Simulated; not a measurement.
# A defect in a wire: Fe wire along [100], 3 atoms a period, O in place of one Fe, part 3 of 4

Aim: how much does this defect scatter, and at which energies?

DFT PBE, plane waves, PAW; relaxation of a wire's period (the session's first sound run).

So far. Step 2 (Relaxation of atoms and period): The cell's length comes to 2.556 Å with an absolute moment of 9.66 μB a cell. Step 3 (The wire at its relaxed period): At the computed energy nearest the Fermi level there are 3 spin-up and 3 spin-down channels.

## Step 4: Relaxing the junction

This step: DFT PBE, plane waves, PAW; relaxation of a junction in a wire, ends held.

System of this step: Fe wire along [100], 3 atoms a period, O in place of one Fe. The cell holds 27 atoms: 26 Fe and 1 O. Cell: a = 9.630 Å, b = 8.215 Å, c = 23.008 Å, α = 90.0°, β = 90.0°, γ = 90.0°. Regions: held atoms, 18 atoms (18 Fe); free atoms, 9 atoms (8 Fe and 1 O). Vacuum lies along a and b. The structure's axis is c.

9 atoms at the defect are free to relax, while 18 stay where the perfect wire has them, so that the ends still repeat as a lead. The cutoff is set under the files' recommended one to save time.

Input file input.yaml:

```yaml
crystal:
  lattice:
    - [9.63, 0.0, 0.0]
    - [0.0, 8.215, 0.0]
    - [0.0, 0.0, 23.0075098835]
  atoms:
    - { symbol: Fe, position: [0.5, 0.394074805, 0.0], spin: 2.82 }
    - { symbol: Fe, position: [0.38199038, 0.596024071, 0.055555556], spin: 2.81 }
    - { symbol: Fe, position: [0.61800962, 0.596024071, 0.055555556], spin: 2.81 }
    - { symbol: Fe, position: [0.5, 0.394074805, 0.111111111], spin: 2.82 }
    - { symbol: Fe, position: [0.38199038, 0.596024071, 0.166666667], spin: 2.81 }
    - { symbol: Fe, position: [0.61800962, 0.596024071, 0.166666667], spin: 2.81 }
    - { symbol: Fe, position: [0.5, 0.394074805, 0.222222222], spin: 2.82 }
    - { symbol: Fe, position: [0.38199038, 0.596024071, 0.277777778], spin: 2.81 }
    - { symbol: Fe, position: [0.61800962, 0.596024071, 0.277777778], spin: 2.81 }
    - { symbol: Fe, position: [0.5, 0.394074805, 0.333333333], spin: 2.82 }
    - { symbol: Fe, position: [0.38199038, 0.596024071, 0.388888889], spin: 2.81 }
    - { symbol: Fe, position: [0.61800962, 0.596024071, 0.388888889], spin: 2.81 }
    - { symbol: O, position: [0.5, 0.394074805, 0.444444444], spin: 0.3 }
    - { symbol: Fe, position: [0.38199038, 0.596024071, 0.5], spin: 2.81 }
    - { symbol: Fe, position: [0.61800962, 0.596024071, 0.5], spin: 2.81 }
    - { symbol: Fe, position: [0.5, 0.394074805, 0.555555556], spin: 2.82 }
    - { symbol: Fe, position: [0.38199038, 0.596024071, 0.611111111], spin: 2.81 }
    - { symbol: Fe, position: [0.61800962, 0.596024071, 0.611111111], spin: 2.81 }
    - { symbol: Fe, position: [0.5, 0.394074805, 0.666666667], spin: 2.82 }
    - { symbol: Fe, position: [0.38199038, 0.596024071, 0.722222222], spin: 2.81 }
    - { symbol: Fe, position: [0.61800962, 0.596024071, 0.722222222], spin: 2.81 }
    - { symbol: Fe, position: [0.5, 0.394074805, 0.777777778], spin: 2.82 }
    - { symbol: Fe, position: [0.38199038, 0.596024071, 0.833333333], spin: 2.81 }
    - { symbol: Fe, position: [0.61800962, 0.596024071, 0.833333333], spin: 2.81 }
    - { symbol: Fe, position: [0.5, 0.394074805, 0.888888889], spin: 2.82 }
    - { symbol: Fe, position: [0.38199038, 0.596024071, 0.944444444], spin: 2.81 }
    - { symbol: Fe, position: [0.61800962, 0.596024071, 0.944444444], spin: 2.81 }
magnetization:
  spin_polarized: true
kpoints:
  mp_grid: { grid: [1, 1, 1] }
scf:
  occupations: { method: fermi_dirac, width: 0.1 }
hamiltonian:
  xc: pbe
relax:
  constraints:
    - { sites: [0, 1, 2, 3, 4, 5, 6, 7, 8, 18, 19, 20, 21, 22, 23, 24, 25, 26] }
  f_tol: 0.07
  max_steps: 30
basis:
  ecutwfc: "340 eV"
```

Started as:

```sh
$ dft run input.yaml --threads 8 --pin off --max-ram 16384MiB --backend cpu --events-out ev --progress --plain --runs-dir out
```

Numbers of over 12 decimals in the logs are rounded to 6 here.

What it wrote:

```text
[...]
Warning: crystal.symmetry: narrowed to the stabiliser of the relax constraints — unitary ops 4 → 2; lowered at sites 7, 8, 16, 17 (the operations that carried what is held of a site onto what its image site leaves free; the constrained walk keeps no symmetry that its constraints do not admit)
[...]
Crystal: 27 atoms, lattice volume = 1820.134 Å³
Basis set: ecut = 340 eV, 25917 PW (Γ), exchange–correlation on 120×100×288 points (8 copies of the dense FFT grid, shifted against one another)
Bands: 298, of which v1, the nominal top of the filled ones, is band 211 counted from 1 (210 counted from 0)
Symmetry: 2 space group operations
k-points: 1
[...]
Starting moments: Σ|m| = 73.44 μB on 27 of 27 sites
[...]
SCF iter   1: F=—  HF=-116996.437205 eV  |F-HF|=—  |Δ(HF+E_count)|=         —  Δρ=2.54e-2 (↑2.54e-2 ↓2.43e-2)  dr2=7.96e1  dr2_m=5.69e0  M=76.429 μB ∫|m|=76.996 μB  β_m=0.30  ethr=3.10e-3  ⟨swp⟩=8.5  Hψ=2761  notcnv=0  defer=10
[...]
SCF iter  10: F=-117008.071097 eV  HF=-117008.071119 eV  |F-HF|=2.18e-5  |Δ(HF+E_count)|=   9.06e-6  Δρ=2.88e-5 (↑1.44e-5 ↓2.88e-5)  dr2=2.79e-5  dr2_m=2.36e-6  M=81.577 μB ∫|m|=83.887 μB  ethr=1.64e-8  ⟨swp⟩=2.0  Hψ=1816  notcnv=0
SCF 1 converged in 10 iterations: F = -117008.071097 eV  dr2 = 2.79e-5
[...]
relax step   1: F+E_penalty+E_count = -117008.07109740 eV  Δ(F+E_penalty+E_count) = +0.000e0 eV  max|allowed force component| = 1.931e0 eV/Å  Δτ_max = 0.0000 Å  (10 SCF iters, dr2 threshold 1.00e-4 eV, accepted)
[...]
SCF iter   7: F=-117008.469332 eV  HF=-117008.469336 eV  |F-HF|=4.07e-6  |Δ(HF+E_count)|=   9.30e-6  Δρ=1.88e-5 (↑1.38e-5 ↓1.88e-5)  dr2=9.01e-6  dr2_m=1.85e-6  M=81.617 μB ∫|m|=83.929 μB  ethr=6.23e-9  ⟨swp⟩=2.0  Hψ=1783  notcnv=0
SCF 2 converged in 7 iterations: F = -117008.469332 eV  dr2 = 9.01e-6
relax step   2: F+E_penalty+E_count = -117008.46933186 eV  Δ(F+E_penalty+E_count) = -3.982e-1 eV  max|allowed force component| = 1.362e0 eV/Å  Δτ_max = 0.1948 Å  (7 SCF iters, dr2 threshold 1.00e-4 eV, accepted)
SCF iter   1: F=—  HF=-117008.678370 eV  |F-HF|=—  |Δ(HF+E_count)|=         —  Δρ=2.42e-3 (↑1.72e-3 ↓2.42e-3)  dr2=2.02e-1  dr2_m=3.25e-2  M=81.546 μB ∫|m|=83.853 μB  β_m=0.30  ethr=3.32e-4  ⟨swp⟩=5.0  Hψ=1519  notcnv=0  defer=50
[...]
SCF iter   7: F=-117008.686953 eV  HF=-117008.686994 eV  |F-HF|=4.09e-5  |Δ(HF+E_count)|=   3.42e-5  Δρ=3.57e-5 (↑1.80e-5 ↓3.57e-5)  dr2=4.85e-5  dr2_m=3.56e-6  M=81.547 μB ∫|m|=83.849 μB  ethr=1.39e-8  ⟨swp⟩=3.0  Hψ=1442  notcnv=0
SCF 3 converged in 7 iterations: F = -117008.686953 eV  dr2 = 4.85e-5
relax step   3: F+E_penalty+E_count = -117008.68695291 eV  Δ(F+E_penalty+E_count) = -2.176e-1 eV  max|allowed force component| = 4.463e-1 eV/Å  Δτ_max = 0.1949 Å  (7 SCF iters, dr2 threshold 1.00e-4 eV, accepted)
[... from here on, the SCF cycles and remarks between the steps are left out ...]
relax step   4: F+E_penalty+E_count = -117008.72584181 eV  Δ(F+E_penalty+E_count) = -3.889e-2 eV  max|allowed force component| = 1.754e-1 eV/Å  Δτ_max = 0.1005 Å  (7 SCF iters, dr2 threshold 2.14e-5 eV, accepted)
relax step   5: F+E_penalty+E_count = -117008.78039810 eV  Δ(F+E_penalty+E_count) = -5.456e-2 eV  max|allowed force component| = 1.939e-1 eV/Å  Δτ_max = 0.2000 Å  (12 SCF iters, accepted)
relax step   6: F+E_penalty+E_count = -117008.84458370 eV  Δ(F+E_penalty+E_count) = -6.419e-2 eV  max|allowed force component| = 3.435e-1 eV/Å  Δτ_max = 0.2000 Å  (9 SCF iters, dr2 threshold 5.81e-6 eV, accepted)
relax step   7: F+E_penalty+E_count = -117008.94456951 eV  Δ(F+E_penalty+E_count) = -9.999e-2 eV  max|allowed force component| = 2.438e-1 eV/Å  Δτ_max = 0.1948 Å  (7 SCF iters, dr2 threshold 1.00e-4 eV, accepted)
relax step   8: F+E_penalty+E_count = -117009.00979524 eV  Δ(F+E_penalty+E_count) = -6.523e-2 eV  max|allowed force component| = 9.077e-2 eV/Å  Δτ_max = 0.1951 Å  (8 SCF iters, dr2 threshold 2.99e-5 eV, accepted)
relax step   9: F+E_penalty+E_count = -117009.02031449 eV  Δ(F+E_penalty+E_count) = -1.052e-2 eV  max|allowed force component| = 8.980e-2 eV/Å  Δτ_max = 0.1049 Å  (12 SCF iters, accepted)
relax step  10: F+E_penalty+E_count = -117009.01032384 eV  Δ(F+E_penalty+E_count) = +9.991e-3 eV  max|allowed force component| = 2.557e-1 eV/Å  Δτ_max = 0.1650 Å  (11 SCF iters, rejected (line search))
relax step  11: F+E_penalty+E_count = -117009.02931126 eV  Δ(F+E_penalty+E_count) = -8.997e-3 eV  max|allowed force component| = 2.611e-2 eV/Å  Δτ_max = 0.0793 Å  (11 SCF iters, accepted)
SCF iter   1: F=—  HF=-117008.955111 eV  |F-HF|=—  |Δ(HF+E_count)|=         —  Δρ=3.60e-3 (↑2.31e-3 ↓3.60e-3)  dr2=2.15e-1  dr2_m=1.04e-1  M=81.526 μB ∫|m|=83.837 μB  β_m=0.30  ethr=3.56e-4  ⟨swp⟩=4.0  Hψ=1455  notcnv=0  defer=48
[...]
SCF iter  11: F=-117009.032884 eV  HF=-117009.032884 eV  |F-HF|=2.03e-8  |Δ(HF+E_count)|=  3.64e-10  Δρ=9.66e-7 (↑4.58e-7 ↓9.66e-7)  dr2=3.24e-8  dr2_m=3.59e-9  M=81.508 μB ∫|m|=83.810 μB  ethr=1.88e-11  ⟨swp⟩=2.0  Hψ=1821  notcnv=0
SCF 12 converged in 11 iterations: F = -117009.032884 eV  dr2 = 3.24e-8
relax step  12: F+E_penalty+E_count = -117009.03288419 eV  Δ(F+E_penalty+E_count) = -3.573e-3 eV  max|allowed force component| = 2.890e-2 eV/Å  Δτ_max = 0.0912 Å  (11 SCF iters, accepted)
SCF converged after 11 iterations
Magnetization: 81.5080 μB (251.7540 up, 170.2460 down)
Absolute magnetization: 83.8223 μB (∫|ρ↑−ρ↓|, with the PAW one-centre terms)
[...]
Per-site moments (μB) at R_I (Å): [(2.807476, 0.982892), (2.809120, 0.937557), (2.809120, 0.937557), (2.795865, 0.982892), (2.802977, 0.937557), (2.802977, 0.937557), (2.807094, 0.982892), (2.784675, 0.937557), (2.784675, 0.937557), (2.873706, 0.951431), (2.759444, 0.827995), (2.759444, 0.827995), (0.171608, 0.827995), (2.694749, 0.830358), (2.694749, 0.830358), (2.815893, 0.957222), (2.882458, 0.960947), (2.882458, 0.960947), (2.641945, 0.967083), (2.826099, 0.937557), (2.826099, 0.937557), (2.792399, 0.982892), (2.804609, 0.937557), (2.804609, 0.937557), (2.799513, 0.982892), (2.806737, 0.937557), (2.806737, 0.937557)]
Free energy (F): -117009.032884 eV
[...]
Internal energy: -117008.039777 eV  (E = F + TS)
E sigma→0 (E₀):  -117008.536331 eV
Entropy (-TS):   -0.993107 eV (-36.782 meV/atom)
Fermi energy:    0.024447 eV
[...]
--- Forces (eV/Å), atoms counted from 1 ---
  atom   1  Fe     0.00000000    -0.15233399    -0.04634871
  atom   2  Fe    -0.10303743     0.08706485     0.01754925
  atom   3  Fe     0.10303743     0.08706485     0.01754925
  atom   4  Fe     0.00000000    -0.04783083    -0.02398403
  atom   5  Fe    -0.05493556     0.03743770    -0.05638320
  atom   6  Fe     0.05493556     0.03743770    -0.05638320
  atom   7  Fe     0.00000000    -0.16981005     0.28907107
  atom   8  Fe    -0.14659308     0.09310699     0.07744113
  atom   9  Fe     0.14659308     0.09310699     0.07744113
  atom  10  Fe     0.00000000    -0.00159407    -0.02138508
  atom  11  Fe    -0.00785832     0.00121228    -0.00226382
  atom  12  Fe     0.00785832     0.00121228    -0.00226382
  atom  13  O      0.00000000    -0.01817755    -0.02176735
  atom  14  Fe    -0.01383880     0.01010388    -0.00158725
  atom  15  Fe     0.01383880     0.01010388    -0.00158725
  atom  16  Fe     0.00000000    -0.00658420     0.02890349
  atom  17  Fe    -0.01394931     0.01214016    -0.01187989
  atom  18  Fe     0.01394931     0.01214016    -0.01187989
  atom  19  Fe     0.00000000    -0.17518953     0.08305414
  atom  20  Fe    -0.11208313     0.03092724    -0.09240459
  atom  21  Fe     0.11208313     0.03092724    -0.09240459
  atom  22  Fe     0.00000000    -0.08039067    -0.06309074
  atom  23  Fe    -0.08413407     0.08681806    -0.05867879
  atom  24  Fe     0.08413407     0.08681806    -0.05867879
  atom  25  Fe     0.00000000    -0.13431573     0.04025317
  atom  26  Fe    -0.10215810     0.03428774    -0.00418888
  atom  27  Fe     0.10215810     0.03428774    -0.00418888
  max |Σ_I F_I| component: 8.61e-5 eV/Å
--- Relaxed structure (12 steps of the walk, 11 accepted, 0 SCFs on fresh bases) ---
  F+E_penalty+E_count = -117009.03288419 eV   max|allowed force component| = 2.890e-2 eV/Å
  atoms:
    - { symbol: Fe, position: [0.5, 0.394074805, -5.5555538050580766e-11] }
    - { symbol: Fe, position: [0.38199038, 0.596024071, 0.055556] }
    - { symbol: Fe, position: [0.61800962, 0.596024071, 0.055556] }
    - { symbol: Fe, position: [0.5, 0.394074805, 0.111111] }
    - { symbol: Fe, position: [0.38199038, 0.596024071, 0.166667] }
    - { symbol: Fe, position: [0.61800962, 0.596024071, 0.166667] }
    - { symbol: Fe, position: [0.5, 0.394074805, 0.222222] }
    - { symbol: Fe, position: [0.38199038, 0.596024071, 0.277778] }
    - { symbol: Fe, position: [0.61800962, 0.596024071, 0.277778] }
    - { symbol: Fe, position: [0.5, 0.394767, 0.335676] }
    - { symbol: Fe, position: [0.379819, 0.605052, 0.385329] }
    - { symbol: Fe, position: [0.620181, 0.605052, 0.385329] }
    - { symbol: O, position: [0.5, 0.457600, 0.433383] }
    - { symbol: Fe, position: [0.381608, 0.485112, 0.504818] }
    - { symbol: Fe, position: [0.618392, 0.485112, 0.504818] }
    - { symbol: Fe, position: [0.5, 0.316074, 0.568648] }
    - { symbol: Fe, position: [0.379046, 0.576172, 0.605530] }
    - { symbol: Fe, position: [0.620954, 0.576172, 0.605530] }
    - { symbol: Fe, position: [0.5, 0.394074805, 0.666667] }
    - { symbol: Fe, position: [0.38199038, 0.596024071, 0.722222] }
    - { symbol: Fe, position: [0.61800962, 0.596024071, 0.722222] }
    - { symbol: Fe, position: [0.5, 0.394074805, 0.777778] }
    - { symbol: Fe, position: [0.38199038, 0.596024071, 0.833333] }
    - { symbol: Fe, position: [0.61800962, 0.596024071, 0.833333] }
    - { symbol: Fe, position: [0.5, 0.394074805, 0.888889] }
    - { symbol: Fe, position: [0.38199038, 0.596024071, 0.944444] }
    - { symbol: Fe, position: [0.61800962, 0.596024071, 0.944444] }
```

Wall time 2 min (8 threads of Arm Neoverse V2, shared host); peak memory 2.3 GiB; 15 min of CPU time.

Step by step:

| step | energy less that of the first step (eV) | largest force component (eV/Å) |
| --- | --- | --- |
| 1 | 0.0000 | 1.9312 |
| 2 | -0.3982 | 1.3618 |
| 3 | -0.6159 | 0.4463 |
| 4 | -0.6547 | 0.1754 |
| 5 | -0.7093 | 0.1939 |
| 6 | -0.7735 | 0.3435 |
| 7 | -0.8735 | 0.2438 |
| 8 | -0.9387 | 0.0908 |
| 9 | -0.9492 | 0.0898 |
| 10 | -0.9392 | 0.2557 |
| 11 | -0.9582 | 0.0261 |
| 12 | -0.9618 | 0.0289 |

Relaxation step 10 was tried and not accepted.

The atoms that moved most (Å):

| atom | dx | dy | dz | length |
| --- | --- | --- | --- | --- |
| Fe14 | -0.004 | -0.911 | 0.111 | 0.918 |
| Fe15 | 0.004 | -0.911 | 0.111 | 0.918 |
| Fe16 | 0.000 | -0.641 | 0.301 | 0.708 |
| O13 | 0.000 | 0.522 | -0.254 | 0.581 |
| Fe17 | -0.028 | -0.163 | -0.128 | 0.209 |
| Fe18 | 0.028 | -0.163 | -0.128 | 0.209 |
| Fe12 | 0.021 | 0.074 | -0.082 | 0.112 |
| Fe11 | -0.021 | 0.074 | -0.082 | 0.112 |

This step gave:

| Property | Result |
| --- | --- |
| energy at zero smearing | -117008.5363 eV |
| total moment | 81.51 μB |
| absolute moment | 83.82 μB |

Site moment by element, in μB:

| element | atoms | mean | spread (r.m.s.) | least | largest |
| --- | --- | --- | --- | --- | --- |
| Fe | 26 | 2.80 | 0.05 | 2.64 | 2.88 |
| O | 1 | 0.17 | 0.00 | 0.17 | 0.17 |

The atoms farthest from the mean of their element:

| atom | x, y, z (Å) | site moment (μB) |
| --- | --- | --- |
| Fe19 | 4.82, 3.24, 15.34 | 2.64 |
| Fe14 | 3.67, 3.99, 11.61 | 2.69 |
| Fe15 | 5.96, 3.99, 11.61 | 2.69 |
| Fe17 | 3.65, 4.73, 13.93 | 2.88 |
| Fe18 | 5.98, 4.73, 13.93 | 2.88 |
| Fe10 | 4.82, 3.24, 7.72 | 2.87 |
| Fe11 | 3.66, 4.97, 8.87 | 2.76 |
| Fe12 | 5.97, 4.97, 8.87 | 2.76 |

The largest force component on a free atom ends at 0.029 eV/Å, under the limit of 0.07. O ends nearest to Fe at 2.01 Å, Fe at 2.01 Å, Fe at 2.01 Å, Fe at 2.01 Å and Fe at 2.31 Å; its sphere holds +0.17 μB. 3 atoms of the wire itself, hydrogen apart, moved by over 0.45 Å, up to 0.92 Å.

[end of part 3 of 4]

[Logs are printed without paths, hosts, clocks, repeated set-up lines and the standing remarks that a program may print on its own settings, such as how far it seeks lower states.]

[Hosts, paths, dates, database ids (printed as entryN), source tags and the programs' standing remarks are cut or masked in the printed files.]
